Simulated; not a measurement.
# Simulated STM of V(110)-(2x1)-La surface alloy

Aim: Tersoff-Hamann images and vacuum spectra of V(110)-(2x1)-La surface alloy.

Main program and level: unnamed code; plane-wave DFT, PBEsol, built-in PAW, in the first sound run; inputs show where later runs differ.

## (1) The structure

The cell holds 8 atoms: 7 V and 1 La. Its edges and angles: a = 5.231 Å, b = 2.615 Å, c = 24.570 Å, α = 90.0°, β = 90.0°, γ = 70.5°. Vacuum lies along c.

## (2) Relaxation

The structure is relaxed first, because levels and dipoles at a surface follow the positions of the outer atoms.

The input, input.yaml:

```yaml
crystal:
  lattice:
    - [5.2307934389, 0.0, 0.0]
    - [0.8717989065, 2.4658196744, 0.0]
    - [0.0, 0.0, 24.5703874376]
  atoms:
    - { symbol: V, position: [0.0, 0.0, 0.3459448908] }
    - { symbol: V, position: [0.5, 0.0, 0.3459448908] }
    - { symbol: V, position: [0.25, 0.5, 0.4328569302] }
    - { symbol: V, position: [0.75, 0.5, 0.4328569302] }
    - { symbol: V, position: [0.0, 0.0, 0.5197689695] }
    - { symbol: V, position: [0.5, 0.0, 0.5197689695] }
    - { symbol: V, position: [0.25, 0.5, 0.6066810088] }
    - { symbol: La, position: [0.75, 0.5, 0.6540551092] }
kpoints:
  mp_grid: { grid: [6, 11, 1] }
hamiltonian:
  xc: pbesol
scf:
  occupations: { method: fermi_dirac, width: 0.1 }
  convergence: { dr2_threshold: 1.0e-08 }
efield:
  axis: 3
  dipole_correction: true
  ramp_position: 0.97
  ramp_width: 0.06
relax:
  f_tol: 0.015
  max_steps: 90
  constraints: [{ sites: [0, 1, 2, 3] }]
output:
  write_potential: true
  write_density: true
  volumetric_format: npy
```

The run is started by

```
$ dft run input.yaml --threads 2 --pin off --max-ram 3072MiB --backend cpu --events-out ev --progress --plain --runs-dir out
```

Numbers of over 12 decimals in the logs are rounded to 6 here.

Log:

```text
Engine: dft, x86_64-unknown-linux-gnu
Pseudopotentials: kind: paw
Pseudopotential: V, paw, valence charge 13, recommended cutoff 420 eV (normal), V.paw
Pseudopotential: La, paw, valence charge 11, recommended cutoff 420 eV (normal), La.paw
Functional definition: PBEsol
  exchange = pbesol_x
  correlation = pbesol_c
Crystal: 8 atoms, lattice volume = 316.914 Å³
Basis set: ecut = 420 eV, 6193 PW (Γ), exchange–correlation on 72×36×360 points (8 copies of the dense FFT grid, shifted against one another)
Bands: 62, of which v1, the nominal top of the filled ones, is band 51 counted from 1 (50 counted from 0)
Symmetry: 2 space group operations
Space group: P2 (ITA 3), of the structure as read, at distance tolerance 6.8e-5 Å
k-points: 34 of 66
Non-local potential: V, projectors of the file, l = 0: 3, l = 1: 2, l = 2: 3, l = 3: 1
Non-local potential: La, projectors of the file, l = 0: 3, l = 1: 2, l = 2: 2, l = 3: 3
PAW form: soft (Blöchl's): semilocal exchange-correlation on the pseudo side does not see the compensation charge
PAW frozen core: V, regenerated for the run's functional, and the local potential with it (the file was generated under x = pbe(κ = 0.804, μ = 0.219515), c = pbe(β = 0.066725))
PAW frozen core: La, regenerated for the run's functional, and the local potential with it (the file was generated under x = pbe(κ = 0.804, μ = 0.219515), c = pbe(β = 0.066725))
PAW one-centre angular grid: V, 590 points (default); XC on 64 Gauss nodes
PAW one-centre angular grid: La, 590 points (default); XC on 64 Gauss nodes
Initial density: superposition of atomic densities (neutral atoms: chi_scale 0, normalization atom), corrected by the library's trained network
Initial wavefunctions: pseudopotential atomic-orbital guess
Functional: x = pbesol(κ = 0.804, μ = 0.123457), c = pbesol(β = 0.046)
SCF iter   1: F=—  HF=-26353.454393 eV  |F-HF|=—  |Δ(HF+E_count)|=         —  Δρ=1.65e-2  dr2=7.09e0  ethr=1.77e-3  p=0.094 e·Å  D=5.36e-2 V/Å  ΔV_dip=-1.32 eV  dr2_dipole=2.20e0  V_vac-E_F(+/−)=3.66/4.98 eV  ⟨swp⟩=10.0  Hψ=10307  notcnv=0  defer=1
efield: sawtooth ramp at fractional position 0.9700 (set: `efield.ramp_position`, or a place that a band, a saddle search or an elastic batch's reference lends), width 0.0600; the density the first Hamiltonian is built on has a dipole p = 0.094 e·Å; the dipole correction subtracts the counter field D = 5.36e-2 V/Å, which shifts the + side's vacuum level by -1.32 eV against the − side's; the planar-averaged density in the ramp window peaks in size at 3.7e-5 e/Å³
preconditioner: auto → LDOS  [metal: Δε(μ)=0.017 eV  Ē_g=4.535 eV  σ=0.100 eV  W_gap=0.04  n_scr=46 (ndim 8)  ℏωp=13.8 eV  f_vac=0.541  D(μ)=12.34/eV (n_scr^D=96)  β→1.0]
SCF iter   2: F=—  HF=-26353.368359 eV  |F-HF|=—  |Δ(HF+E_count)|=   8.60e-2  Δρ=7.90e-3  dr2=3.38e-1  ethr=1.77e-3  p=0.164 e·Å  D=9.35e-2 V/Å  ΔV_dip=-2.30 eV  dr2_dipole=1.89e-4  V_vac-E_F(+/−)=2.53/4.83 eV  ⟨swp⟩=3.9  Hψ=3539  notcnv=0
SCF iter   3: F=—  HF=-26353.337521 eV  |F-HF|=—  |Δ(HF+E_count)|=   3.08e-2  Δρ=3.28e-3  dr2=4.52e-2  ethr=3.31e-4  p=0.148 e·Å  D=8.48e-2 V/Å  ΔV_dip=-2.08 eV  dr2_dipole=3.26e-3  V_vac-E_F(+/−)=2.77/4.85 eV  ⟨swp⟩=3.7  Hψ=3876  notcnv=0
SCF iter   4: F=—  HF=-26353.329997 eV  |F-HF|=—  |Δ(HF+E_count)|=   7.52e-3  Δρ=3.79e-4  dr2=7.30e-4  ethr=4.43e-5  p=0.152 e·Å  D=8.65e-2 V/Å  ΔV_dip=-2.13 eV  dr2_dipole=4.91e-5  V_vac-E_F(+/−)=2.72/4.85 eV  ⟨swp⟩=2.3  Hψ=3306  notcnv=0
SCF iter   5: F=—  HF=-26353.330092 eV  |F-HF|=—  |Δ(HF+E_count)|=   9.48e-5  Δρ=1.55e-4  dr2=1.34e-4  ethr=7.16e-7  p=0.153 e·Å  D=8.73e-2 V/Å  ΔV_dip=-2.15 eV  dr2_dipole=3.46e-6  V_vac-E_F(+/−)=2.71/4.85 eV  ⟨swp⟩=2.9  Hψ=4390  notcnv=0
SCF iter   6: F=—  HF=-26353.330118 eV  |F-HF|=—  |Δ(HF+E_count)|=   2.65e-5  Δρ=6.26e-5  dr2=1.97e-5  ethr=1.31e-7  p=0.153 e·Å  D=8.76e-2 V/Å  ΔV_dip=-2.15 eV  dr2_dipole=2.87e-6  V_vac-E_F(+/−)=2.70/4.85 eV  ⟨swp⟩=2.0  Hψ=2930  notcnv=0
SCF iter   7: F=—  HF=-26353.330029 eV  |F-HF|=—  |Δ(HF+E_count)|=   8.95e-5  Δρ=2.34e-5  dr2=3.46e-6  ethr=1.93e-8  p=0.154 e·Å  D=8.78e-2 V/Å  ΔV_dip=-2.16 eV  dr2_dipole=3.00e-8  V_vac-E_F(+/−)=2.70/4.86 eV  ⟨swp⟩=2.3  Hψ=3110  notcnv=0
SCF iter   8: F=—  HF=-26353.330134 eV  |F-HF|=—  |Δ(HF+E_count)|=   1.05e-4  Δρ=8.15e-6  dr2=4.80e-7  ethr=3.39e-9  p=0.154 e·Å  D=8.80e-2 V/Å  ΔV_dip=-2.16 eV  dr2_dipole=3.32e-9  V_vac-E_F(+/−)=2.70/4.86 eV  ⟨swp⟩=2.1  Hψ=2912  notcnv=0
SCF iter   9: F=—  HF=-26353.330134 eV  |F-HF|=—  |Δ(HF+E_count)|=   7.36e-8  Δρ=3.15e-6  dr2=4.99e-8  ethr=4.70e-10  p=0.154 e·Å  D=8.80e-2 V/Å  ΔV_dip=-2.16 eV  dr2_dipole=4.96e-9  V_vac-E_F(+/−)=2.70/4.86 eV  ⟨swp⟩=2.4  Hψ=3238  notcnv=0
SCF iter  10: F=—  HF=-26353.330134 eV  |F-HF|=—  |Δ(HF+E_count)|=   2.50e-8  Δρ=1.73e-6  dr2=1.57e-8  ethr=9.80e-12  p=0.154 e·Å  D=8.80e-2 V/Å  ΔV_dip=-2.16 eV  dr2_dipole=1.97e-12  V_vac-E_F(+/−)=2.70/4.86 eV  ⟨swp⟩=11.2  Hψ=16385  notcnv=0
SCF iter  11: F=-26353.330134 eV  HF=-26353.330134 eV  |F-HF|=9.46e-11  |Δ(HF+E_count)|=   4.78e-9  Δρ=5.55e-7  dr2=1.93e-9  ethr=9.80e-12  p=0.154 e·Å  D=8.80e-2 V/Å  ΔV_dip=-2.16 eV  dr2_dipole=4.31e-11  V_vac-E_F(+/−)=2.70/4.86 eV  ⟨swp⟩=9.7  Hψ=13785  notcnv=0
SCF 1 converged in 11 iterations: F = -26353.330134 eV  dr2 = 1.93e-9
  greatest PAW one-centre occupation: 1.000 electrons in one spin orbital (limit 2), on the V atom at site 3 (counted from 0), in its partial waves of l = 0
relax step   1: F+E_penalty+E_count = -26353.33013411 eV  Δ(F+E_penalty+E_count) = +0.000e0 eV  max|allowed force component| = 9.247e-1 eV/Å  Δτ_max = 0.0000 Å  (11 SCF iters, accepted)
Initial density: handed on by an earlier stage of this run
Initial wavefunctions: those handed on with the density
SCF iter   1: F=—  HF=-26353.715773 eV  |F-HF|=—  |Δ(HF+E_count)|=         —  Δρ=1.40e-2  dr2=5.05e0  ethr=3.10e-3  p=0.154 e·Å  D=8.80e-2 V/Å  ΔV_dip=-2.16 eV  dr2_dipole=4.42e-1  V_vac-E_F(+/−)=2.76/4.93 eV  ⟨swp⟩=5.6  Hψ=5546  notcnv=0
efield: sawtooth ramp at fractional position 0.9700 (set: `efield.ramp_position`, or a place that a band, a saddle search or an elastic batch's reference lends), width 0.0600; the density the first Hamiltonian is built on has a dipole p = 0.154 e·Å; the dipole correction subtracts the counter field D = 8.80e-2 V/Å, which shifts the + side's vacuum level by -2.16 eV against the − side's; the planar-averaged density in the ramp window peaks in size at 3.7e-6 e/Å³
[...]
SCF iter   7: F=—  HF=-26353.681636 eV  |F-HF|=—  |Δ(HF+E_count)|=   7.61e-5  Δρ=3.30e-5  dr2=7.59e-6  ethr=4.45e-8  p=0.146 e·Å  D=8.32e-2 V/Å  ΔV_dip=-2.04 eV  dr2_dipole=5.95e-7  V_vac-E_F(+/−)=2.83/4.87 eV  ⟨swp⟩=2.1  Hψ=2880  notcnv=0
SCF iter   8: F=—  HF=-26353.681758 eV  |F-HF|=—  |Δ(HF+E_count)|=   1.22e-4  Δρ=1.71e-5  dr2=1.60e-6  ethr=7.44e-9  p=0.145 e·Å  D=8.31e-2 V/Å  ΔV_dip=-2.04 eV  dr2_dipole=1.38e-9  V_vac-E_F(+/−)=2.83/4.87 eV  ⟨swp⟩=2.1  Hψ=3050  notcnv=0
SCF iter   9: F=—  HF=-26353.681758 eV  |F-HF|=—  |Δ(HF+E_count)|=   3.10e-9  Δρ=2.21e-6  dr2=2.70e-8  ethr=1.57e-9  p=0.145 e·Å  D=8.30e-2 V/Å  ΔV_dip=-2.04 eV  dr2_dipole=5.06e-11  V_vac-E_F(+/−)=2.84/4.87 eV  ⟨swp⟩=2.0  Hψ=2909  notcnv=0
SCF iter  10: F=-26353.681758 eV  HF=-26353.681758 eV  |F-HF|=1.88e-8  |Δ(HF+E_count)|=   4.84e-8  Δρ=1.36e-6  dr2=8.77e-9  ethr=9.80e-12  p=0.145 e·Å  D=8.30e-2 V/Å  ΔV_dip=-2.04 eV  dr2_dipole=2.84e-13  V_vac-E_F(+/−)=2.84/4.87 eV  ⟨swp⟩=10.9  Hψ=16436  notcnv=0
SCF 3 converged in 10 iterations: F = -26353.681758 eV  dr2 = 8.77e-9
relax step   3: F+E_penalty+E_count = -26353.68175811 eV  Δ(F+E_penalty+E_count) = -1.420e-1 eV  max|allowed force component| = 3.640e-1 eV/Å  Δτ_max = 0.1946 Å  (10 SCF iters, accepted)
[...]
relax step   4: F+E_penalty+E_count = -26353.73405702 eV  Δ(F+E_penalty+E_count) = -5.230e-2 eV  max|allowed force component| = 1.153e-1 eV/Å  Δτ_max = 0.1471 Å  (10 SCF iters, accepted)
[...]
relax step   5: F+E_penalty+E_count = -26353.73623627 eV  Δ(F+E_penalty+E_count) = -2.179e-3 eV  max|allowed force component| = 1.740e-2 eV/Å  Δτ_max = 0.0172 Å  (8 SCF iters, accepted)
SCF iter   1: F=—  HF=-26353.736438 eV  |F-HF|=—  |Δ(HF+E_count)|=         —  Δρ=5.73e-4  dr2=6.25e-3  ethr=6.35e-5  p=0.147 e·Å  D=8.38e-2 V/Å  ΔV_dip=-2.06 eV  dr2_dipole=1.10e-3  V_vac-E_F(+/−)=2.84/4.90 eV  ⟨swp⟩=1.4  Hψ=2774  notcnv=0
efield: sawtooth ramp at fractional position 0.9700 (set: `efield.ramp_position`, or a place that a band, a saddle search or an elastic batch's reference lends), width 0.0600; the density the first Hamiltonian is built on has a dipole p = 0.147 e·Å; the dipole correction subtracts the counter field D = 8.38e-2 V/Å, which shifts the + side's vacuum level by -2.06 eV against the − side's; the planar-averaged density in the ramp window peaks in size at 3.6e-6 e/Å³
preconditioner: auto → LDOS  [metal: Δε(μ)=0.005 eV  Ē_g=4.629 eV  σ=0.100 eV  W_gap=0.01  n_scr=46 (ndim 8)  ℏωp=13.8 eV  f_vac=0.559  D(μ)=12.07/eV (n_scr^D=88)  β→1.0]
SCF iter   2: F=—  HF=-26353.736303 eV  |F-HF|=—  |Δ(HF+E_count)|=   1.35e-4  Δρ=1.85e-4  dr2=2.00e-4  ethr=6.13e-6  p=0.147 e·Å  D=8.37e-2 V/Å  ΔV_dip=-2.06 eV  dr2_dipole=3.56e-5  V_vac-E_F(+/−)=2.84/4.90 eV  ⟨swp⟩=1.1  Hψ=2450  notcnv=0
SCF iter   3: F=—  HF=-26353.736310 eV  |F-HF|=—  |Δ(HF+E_count)|=   6.60e-6  Δρ=1.37e-4  dr2=1.14e-4  ethr=1.96e-7  p=0.147 e·Å  D=8.39e-2 V/Å  ΔV_dip=-2.06 eV  dr2_dipole=1.40e-7  V_vac-E_F(+/−)=2.83/4.90 eV  ⟨swp⟩=2.9  Hψ=4105  notcnv=0
SCF iter   4: F=—  HF=-26353.736298 eV  |F-HF|=—  |Δ(HF+E_count)|=   1.14e-5  Δρ=1.41e-5  dr2=1.10e-6  ethr=1.12e-7  p=0.147 e·Å  D=8.38e-2 V/Å  ΔV_dip=-2.06 eV  dr2_dipole=2.92e-8  V_vac-E_F(+/−)=2.84/4.90 eV  ⟨swp⟩=2.0  Hψ=2902  notcnv=0
SCF iter   5: F=—  HF=-26353.736311 eV  |F-HF|=—  |Δ(HF+E_count)|=   1.26e-5  Δρ=4.63e-6  dr2=7.59e-8  ethr=1.08e-9  p=0.147 e·Å  D=8.38e-2 V/Å  ΔV_dip=-2.06 eV  dr2_dipole=1.48e-8  V_vac-E_F(+/−)=2.84/4.90 eV  ⟨swp⟩=3.3  Hψ=4433  notcnv=0
SCF iter   6: F=-26353.736311 eV  HF=-26353.736311 eV  |F-HF|=3.84e-8  |Δ(HF+E_count)|=   2.16e-7  Δρ=1.66e-6  dr2=9.84e-9  ethr=9.80e-12  p=0.147 e·Å  D=8.38e-2 V/Å  ΔV_dip=-2.06 eV  dr2_dipole=1.45e-11  V_vac-E_F(+/−)=2.84/4.90 eV  ⟨swp⟩=10.9  Hψ=16245  notcnv=0
SCF 6 converged in 6 iterations: F = -26353.736311 eV  dr2 = 9.84e-9
relax step   6: F+E_penalty+E_count = -26353.73631093 eV  Δ(F+E_penalty+E_count) = -7.467e-5 eV  max|allowed force component| = 3.873e-3 eV/Å  Δτ_max = 0.0042 Å  (6 SCF iters, accepted)
NSCF: frozen V_eff on 34 k-points
the band table was solved once a step of the walk had ended and its energy, with any forces and stress, was formed, with the checks that follow a solve (10754 applications of the Hamiltonian). They found nothing against the state; the energy, forces and stress were not computed again (output.eigenvalues in the input reference)
WARN: The output density's exchange-correlation potential varies sharply where the density is thin. Do not read a vacuum level from v_tot or v_xc, or from such a field of the output density. On a cell that repeats whose density bears no net charge and no dipole along the vacuum's axis use v_es (v_loc + v_h of the components); under efield.dipole_correction with no amplitude use v_es + v_field, which holds any externa [...]
SCF converged after 6 iterations
Free energy (F): -26353.736311 eV
Harris-Foulkes:  -26353.736311 eV  (|F-HF|=3.84e-8)
Internal energy: -26353.338782 eV  (E = F + TS)
E sigma→0 (E₀):  -26353.537547 eV
Entropy (-TS):   -0.397528 eV (-49.691 meV/atom)
Fermi energy:    3.933963 eV
Dipole field:    D = 0.083848 V/Å  (p = 0.146850 e·Å, saw-weighted, corrected)
Work function:   Φ+ = 2.8360 eV   Φ− = 4.8962 eV
Levels:          The Fermi level and band energies are counted from a zero that moves with the ramp; work functions are not
--- Per-component energies (eV) ---
  E_band       = -2276.707100
  E_kinetic    = 2552.224389
  E_local      = -136689.370516  (includes V_loc(G=0)·N_el)
  E_nonlocal   = -203.581250
  E_hartree    = 67404.203353
  E_xc         = -1043.263635
  E_vxc        = -1299.456350  (∫ρ·V_xc dr)
  E_paw        = -12936.843211  (= ΣΔE_a)
  E_vpaw       = -1450.561388  (= ΣTr[D̂ρ^β])
  E_aug_tail   = 0.001792  (compensation charges beyond the density's cutoff)
  E_efield     = 0.006157  (sawtooth field / dipole correction)
  E_vefield    = 5.627804  (∫n·V_field dr)
  E_ewald      = 54562.066876
  E_core_change = 1.217263  (= ΣΔE_core)
  E_smearing   = -0.397528  (= −TS)
  E_closure    = -0.000000  (closes the sum)
  Σ components = -26353.736311   (vs F -26353.736311, Δ=0.00e0)
--- Forces (eV/Å), atoms counted from 1 ---
  atom   1  V     -0.00025331    -0.06542544     0.77628674
  atom   2  V      0.00025331     0.06542544     0.77628674
  atom   3  V      0.00000000     0.00000000    -0.98723480
  atom   4  V      0.00000000     0.00000000    -0.56672863
  atom   5  V     -0.00111977    -0.00387276     0.00090165
  atom   6  V      0.00111977     0.00387276     0.00090165
  atom   7  V      0.00000000     0.00000000     0.00280325
  atom   8  La     0.00000000     0.00000000    -0.00319902
  max |Σ_I F_I| component: 1.76e-5 eV/Å
--- Band table (eV; the first three rows and the last of 34) ---
  k-point 0: bands = [... 47 lower, 3.6503, 3.8718, 4.0491, 4.1002, 4.2084, 4.3652, 4.4978, 4.6398, ... 7 higher]
  k-point 1: bands = [... 47 lower, 3.6375, 3.8303, 3.9357, 3.9922, 4.1672, 4.3874, 4.4991, 4.6633, ... 7 higher]
  k-point 2: bands = [... 47 lower, 3.5142, 3.6069, 3.6543, 3.7216, 3.8522, 4.0096, 4.1740, 4.4886, ... 7 higher]
  k-point 33: bands = [... 47 lower, 2.9739, 3.4588, 3.7572, 3.9944, 4.1310, 4.2383, 4.3791, 4.5737, ... 7 higher]
--- Relaxed structure (6 steps of the walk, 6 accepted, 0 SCFs on fresh bases) ---
  F+E_penalty+E_count = -26353.73631093 eV   max|allowed force component| = 3.873e-3 eV/Å
  atoms:
    - { symbol: V, position: [0.0, 0.0, 0.345945] }
    - { symbol: V, position: [0.5, 0.0, 0.345945] }
    - { symbol: V, position: [0.25, 0.5, 0.432857] }
    - { symbol: V, position: [0.750000, 0.5, 0.432857] }
    - { symbol: V, position: [0.00336928, -0.00370099, 0.514808] }
    - { symbol: V, position: [0.496631, 0.00370099, 0.514808] }
    - { symbol: V, position: [0.25, 0.5, 0.591314] }
    - { symbol: La, position: [0.750000, 0.5, 0.632122] }
```

It took 3.8 min on 2 threads of AMD EPYC 7R43, shared host; peak memory 0.92 GiB; 7.5 min of CPU time.

This run has no spin polarisation, although V can carry a moment.

The steps of the relaxation:

```
step  energy less that of the first step (eV)  largest force component (eV/Å)
   1                                   0.0000                          0.9247
   2                                  -0.2096                          0.6737
   3                                  -0.3516                          0.3640
   4                                  -0.4039                          0.1153
   5                                  -0.4061                          0.0174
   6                                  -0.4062                          0.0039
```

Forces are held to the 2 operations that the run works with; a distortion that breaks them can't arise in this run.

The atoms that moved most (Å):

```
atom      dx      dy      dz  length
 La8   0.000   0.000  -0.539   0.539
  V7   0.000   0.000  -0.378   0.378
  V6  -0.014   0.009  -0.122   0.123
  V5   0.014  -0.009  -0.122   0.123
```

This step gave:

| Quantity | Value |
| --- | --- |
| energy at zero smearing | -26353.5375 eV |
| work function, upper face | 2.836 eV |
| work function, lower face | 4.896 eV |
| dipole along the normal | 0.1468 e·Å |
| step between the vacuum levels | -2.060 eV |

The relaxation took 6 steps and lowered the energy by 0.41 eV; the largest force on the free atoms ends at 0.0039 eV/Å.

The work function of the upper face is 2.84 eV.

[end of part 1 of 3]

[Logs are printed without paths, hosts, clocks, repeated set-up lines and the standing remarks that a program may print on its own settings, such as how far it seeks lower states.]

[Hosts, paths, dates, database ids (printed as entryN), source tags and the programs' standing remarks are cut or masked in the printed files.]
